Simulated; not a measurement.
Generalised stacking fault on (110) of a KCl-RbCl solid solution (80 atoms): cheaper and dearer calculations compared. The cell holds 80 atoms: 13 Rb, 40 Cl and 27 K. Cell: a = 7.339 Å, b = 10.379 Å, c = 26.113 Å, α = 90.0°, β = 86.0°, γ = 90.0°. It derives from KCl and RbCl. CsCl-type KCl (a = 3.6697 A), cell with z along [110], 2 x 2 x 5 periods; the third cell vector is tilted by 0.500 of [001] and lengthened by 0.1 A, so the cell holds one fault; displaced by a Gaussian of 0.01 A; 13 of 40 K sites given to Rb at random (lattice constant by Vegard's rule between KCl and RbCl). The structure's axis is c. The calculation used Kohn-Sham DFT, PBE, PAW (set soft_2), plane waves (and 3 further levels or steps), with cutoff 420 eV, 2×1×1 k-mesh, Fermi-Dirac occupations, smearing width 0.025 eV in one of its runs. The free energy per atom is -1591.5015 eV/atom. The density is 3 g/cm³, the pressure is 5.484 GPa and the r.m.s. force component is 0.2741 eV/Å. The spacing of highest filled and lowest empty level is 5.502 eV and the wall time of the 6 DFT runs is 8.5 min. It took 7 runs, 8.5 min in all on 8 threads of Arm Neoverse V2, shared host (the runs of this entry). Tightening the reference moves its forces by 0.0073 % with a cutoff of 800 eV and 0.29 % with the k-mesh 3×2×2, within the tolerance. Among the changes of functional, dispersion, potentials or spin set against this reference, functional LDA moves the forces most, by 22 meV/Å r.m.s. (8.0 %). Between filled and empty levels lie 5.50 eV (on the run's k-points); a semilocal functional tends to put such gaps too low. The geometry was built by rule, was displaced at random and isn't relaxed at this level: its force components are 0.27 eV/Å r.m.s. The host structure and its lattice constant were typed by rule, without a check against the phase diagram.

[Hosts, paths, dates, database ids (printed as entryN), source tags and the programs' standing remarks are cut or masked in the printed files.]
